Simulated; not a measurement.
# NaH/NaF: band offsets and transmission through a thin layer, part 3 of 6

Is the second crystal in NaH/NaF a barrier for electrons, for holes, or both? The lead is NaH rock salt(001) and the layer set into it NaF rock salt(001), on a common net of side 3.422 Å (+0.0 % and +3.0 % against typed lattice constants near PBE's). Layer spacings come from each crystal relaxed along the normal on that net, and the joins take the mean spacing. The first steps treat the bulk crystals alone. PBEsol has lattice constants of its own, so the true strain differs.

PBEsol DFT, plane waves, PAW files (the session's first sound run).

So far. Step 3 (Band edges, strain -0.0001, crystal NaH rock salt(001)): The searched edges give 3.58 eV, against 3.58 eV on the mesh. Step 5 (The bulk crystal and its band edges, strain 0.0297 …): The searched edges give 5.84 eV, as on the mesh.

### Step 6. T(E) of the stack, stack NaH 8 / NaF 2, barrier thickness 4.6 Å

This step: PBEsol DFT, plane waves, PAW files; ballistic transmission by layer matching, the first crystal as both leads.

System of this step: NaH (8) / NaF (2). The cell holds 20 atoms: 8 H, 10 Na and 2 F. Cell: a = 3.422 Å, b = 3.422 Å, c = 23.610 Å, α = 90.0°, β = 90.0°, γ = 90.0°. Regions: 0: NaH, 16 atoms (8 H and 8 Na); 1: NaF, 4 atoms (2 F and 2 Na). The structure's axis is c.

The layer is set into the first crystal, whose middle serves as both leads. T(E) is solved over a window about the lead's gap, at the wavevectors (0, 0) and (0, 0.5).

The input, input.yaml:

```yaml
crystal:
  lattice:
    - [3.422, 0.0, 0.0]
    - [0.0, 3.422, 0.0]
    - [0.0, 0.0, 23.6100137115]
  atoms:
    - { symbol: H, position: [0.0, 0.0, 0.0] }
    - { symbol: Na, position: [0.5, 0.5, 0.0] }
    - { symbol: H, position: [0.5, 0.5, 0.1009318029] }
    - { symbol: Na, position: [0.0, 0.0, 0.1009318029] }
    - { symbol: H, position: [0.0, 0.0, 0.2018636058] }
    - { symbol: Na, position: [0.5, 0.5, 0.2018636058] }
    - { symbol: H, position: [0.5, 0.5, 0.3027954087] }
    - { symbol: Na, position: [0.0, 0.0, 0.3027954087] }
    - { symbol: H, position: [0.0, 0.0, 0.4037272116] }
    - { symbol: Na, position: [0.5, 0.5, 0.4037272116] }
    - { symbol: H, position: [0.5, 0.5, 0.5046590145] }
    - { symbol: Na, position: [0.0, 0.0, 0.5046590145] }
    - { symbol: H, position: [0.0, 0.0, 0.6055908174] }
    - { symbol: Na, position: [0.5, 0.5, 0.6055908174] }
    - { symbol: H, position: [0.5, 0.5, 0.7065226203] }
    - { symbol: Na, position: [0.0, 0.0, 0.7065226203] }
    - { symbol: F, position: [0.0, 0.0, 0.805124916] }
    - { symbol: Na, position: [0.5, 0.5, 0.805124916] }
    - { symbol: F, position: [0.5, 0.5, 0.9013977044] }
    - { symbol: Na, position: [0.0, 0.0, 0.9013977044] }
kpoints:
  mp_grid: { grid: [8, 8, 1] }
scf:
  occupations: { method: fixed }
  max_iter: 120
hamiltonian:
  xc: pbesol
output:
  eigenvalues: true
  transmission:
    leads: [[6, 8]]
    kpoints: [[0.0, 0.0], [0.0, 0.5]]
    e_range: [-1.5, 5.6]
    de: 0.09
  write_potential: true
  write_density: true
  volumetric_format: npy
```

On the command line:

```bash
$ dft run input.yaml --threads 4 --pin off --max-ram 8192MiB --backend cpu --events-out ev --progress --plain --runs-dir out
```

Numbers of over 12 decimals in the logs are rounded to 6 here.

The log of the run:

```text
[...]
Crystal: 20 atoms, lattice volume = 276.475 Å³
Basis set: ecut = 420 eV, 5403 PW (Γ)
Bands: 76, of which v1, the nominal top of the filled ones, is band 56 counted from 1 (55 counted from 0)
Symmetry: 16 space group operations
[...]
k-points: 15 of 64
[...]
SCF iter   1: F=—  HF=-16493.093865 eV  |F-HF|=—  |Δ(HF+E_count)|=         —  Δρ=7.88e-3  dr2=1.32e-1  ethr=1.77e-3  ⟨swp⟩=4.9  Hψ=3535  notcnv=0  defer=254
[...]
SCF iter   6: F=-16493.043436 eV  HF=-16493.043436 eV  |F-HF|=2.39e-8  |Δ(HF+E_count)|=   7.43e-6  Δρ=6.78e-6  dr2=6.23e-8  ethr=8.93e-11  ⟨swp⟩=13.4  Hψ=6738  notcnv=0
SCF 1 converged in 6 iterations: F = -16493.043436 eV  dr2 = 6.23e-8
[...]
transmission: 11 of 60 steps passed
transmission: 19 of 60 steps passed
[...]
transmission: 60 of 60 steps passed
SCF converged after 6 iterations
Free energy (F): -16493.043436 eV
[...]
Internal energy: -16493.043436 eV  (E = F + TS)
E sigma→0 (E₀):  -16493.043436 eV
Fermi energy:    1.323208 eV
[...]
--- Band table (eV; the first three rows and the last of 15) ---
  k-point 0: bands = [... 52 lower, -0.6306, 0.0519, 0.5597, 1.0505, 5.1026, 6.2480, 6.2537, 7.5919, ... 16 higher]
  k-point 1: bands = [... 52 lower, -0.4719, 0.1608, 0.6587, 1.1037, 5.3572, 6.3503, 6.3737, 7.4380, ... 16 higher]
  k-point 2: bands = [... 52 lower, -0.0781, 0.4337, 0.8497, 1.1538, 5.9285, 6.3731, 6.4273, 6.6553, ... 16 higher]
  k-point 14: bands = [... 52 lower, 1.2728, 1.2728, 1.3232, 1.3232, 5.8000, 5.8000, 6.0211, 6.0211, ... 16 higher]
--- Transmission ---
  basis      : 101 plane waves across, 30 finite elements along
  points     : 2, as listed
  energies   : 79 from -1.500000 to 5.520000 eV about the Fermi level, 0.090000 eV apart; the leads are filled to 1.876876 eV, and channels, transmission and decay are at 1.920000 eV
  crystal 0  : H1Na1, at the sites [6, 8], period 2.3830 Å, over 19.06 Å; its Hamiltonian steps by up to 0.0 meV
    offset         : up to 0.0000 Å between an atom of the period and one for which it stands
    channels       : 0.000000e0 a spin
    conductance    : none, the energies end too early or step too widely for 300 K: set another output.transmission.e_range or a lower de, or, where they end at an eighth of basis.ecutwfc, a higher one
    slowest decay  : 0.3295 /Å at (0.0000, 0.0000)
  junction   : crystal 0 to crystal 0, 8.71 to 29.93 Å
    transmission   : 0.000000e0 a spin
[...]
```

Wall time 7.4 s (4 threads of Arm Neoverse V2, shared host); peak memory 0.77 GiB.

Numbers from this step:

```yaml
free_energy: -16493.0434 eV
fermi_energy: 1.323 eV
gap_on_the_k_mesh: 3.754 eV
potential_step_in_the_lower_lead: 0 meV
slowest_decay_in_the_lead_at_its_filling_level: 0.3295 Å⁻¹
```

One spin. The transmission, mean over the listed wavevectors by energy, zero at the highest filled level on the SCF mesh:

```
energy (eV)  transmission, mean over the listed wavevectors
    -1.5000                                          0.0274
    -1.2300                                          0.0213
    -0.9600                                          0.0160
    -0.7800                                          0.0126
    -0.5100                                         0.00769
    -0.2400                                         0.00269
     0.0300                                               0
     0.2100                                               0
     0.4800                                               0
     0.7500                                               0
     1.0200                                               0
     1.2900                                               0
     1.4700                                               0
     1.7400                                               0
     2.0100                                               0
     2.2800                                               0
     2.4600                                               0
     2.7300                                               0
     3.0000                                               0
     3.2700                                               0
     3.5400                                               0
     3.7200                                          1.0e-4
     3.9900                                          3.9e-4
     4.2600                                          7.2e-4
     4.5300                                         0.00107
     4.7100                                           0.438
     4.9800                                           0.501
     5.2500                                           0.488
     5.5200                                           0.473
```

Lower lead, k parallel (0, 0); values up to 1.5 1/Å, a degenerate pair printed once or twice; energies at which all values exceed this have no row. Table of Im kz of the slowest decaying states by energy, zero at the highest filled level on the SCF mesh:

```
energy (eV)  decay 1 (Å⁻¹)  decay 2 (Å⁻¹)  decay 3 (Å⁻¹)
      -1.50           1.30              -              -
      -1.32           1.29              -              -
      -1.14           1.28              -              -
      -0.96           1.27              -              -
      -0.78           1.26              -              -
      -0.51           1.25              -              -
      -0.33           1.24              -              -
      -0.15           1.23              -              -
       0.03          0.115           1.21              -
       0.21          0.172           1.20              -
       0.39          0.210           1.19              -
       0.57          0.240           1.18              -
       0.75          0.262           1.17              -
       0.93          0.281           1.16              -
       1.20          0.302           1.14              -
       1.38          0.312           1.13           1.49
       1.56          0.320           1.12           1.47
       1.74          0.326           1.11           1.45
       1.92          0.330           1.10           1.44
       2.10          0.331           1.09           1.42
       2.28          0.331           1.08           1.40
       2.46          0.329           1.06           1.39
       2.64          0.325           1.05           1.37
       2.82          0.319           1.04           1.35
       3.09          0.306           1.02           1.32
       3.27          0.295           1.01           1.31
       3.45          0.281          0.998           1.29
       3.63          0.264          0.986           1.27
       3.81          0.243          0.973           1.25
       3.99          0.217          0.961           1.23
       4.17          0.185          0.949           1.21
       4.35          0.142          0.936           1.19
       4.53         0.0702          0.924           1.17
       4.80          0.905           1.14           1.47
       4.98          0.893           1.12           1.44
       5.16          0.880           1.10           1.41
       5.34          0.868           1.08           1.38
       5.52          0.855           1.06           1.36
```

Lower lead, k parallel (0, 0.5); values up to 1.5 1/Å, a degenerate pair printed once or twice; energies at which all values exceed this have no row. Table of Im kz of the slowest decaying states by energy, zero at the highest filled level on the SCF mesh:

```
energy (eV)  decay 1 (Å⁻¹)  decay 2 (Å⁻¹)
      -1.50          0.353              -
      -1.23              -              -
      -1.05              -              -
      -0.78          0.183              -
      -0.51          0.321              -
      -0.33          0.366              -
      -0.06          0.407              -
       0.03          0.416              -
       0.21          0.430              -
       0.48          0.442              -
       0.66          0.446              -
       0.93          0.445              -
       1.20          0.439              -
       1.38          0.432              -
       1.65          0.418              -
       1.92          0.399              -
       2.10          0.384              -
       2.37          0.356              -
       2.64          0.322              -
       2.82          0.294              -
       3.09          0.244              -
       3.36          0.173           1.48
       3.54         0.0958           1.47
       3.81           1.45              -
       4.08           1.43              -
       4.35           1.40              -
       4.53           1.39              -
       4.80           1.37              -
       5.07           1.34              -
       5.25           1.33              -
       5.52           1.31              -
```

At the listed wavevectors the lead's channels close after -0.15 eV and open again at +3.63 eV (grid energies). At +3.83 eV, 0.2 eV over the upper of these grid energies, the mean transmission is 2.2e-4, and at -0.35 eV it is 0.0048.

(Part 3 of 6 ends here.)

[Logs are printed without paths, hosts, clocks, repeated set-up lines and the standing remarks that a program may print on its own settings, such as how far it seeks lower states.]

[Hosts, paths, dates, database ids (printed as entryN), source tags and the programs' standing remarks are cut or masked in the printed files.]
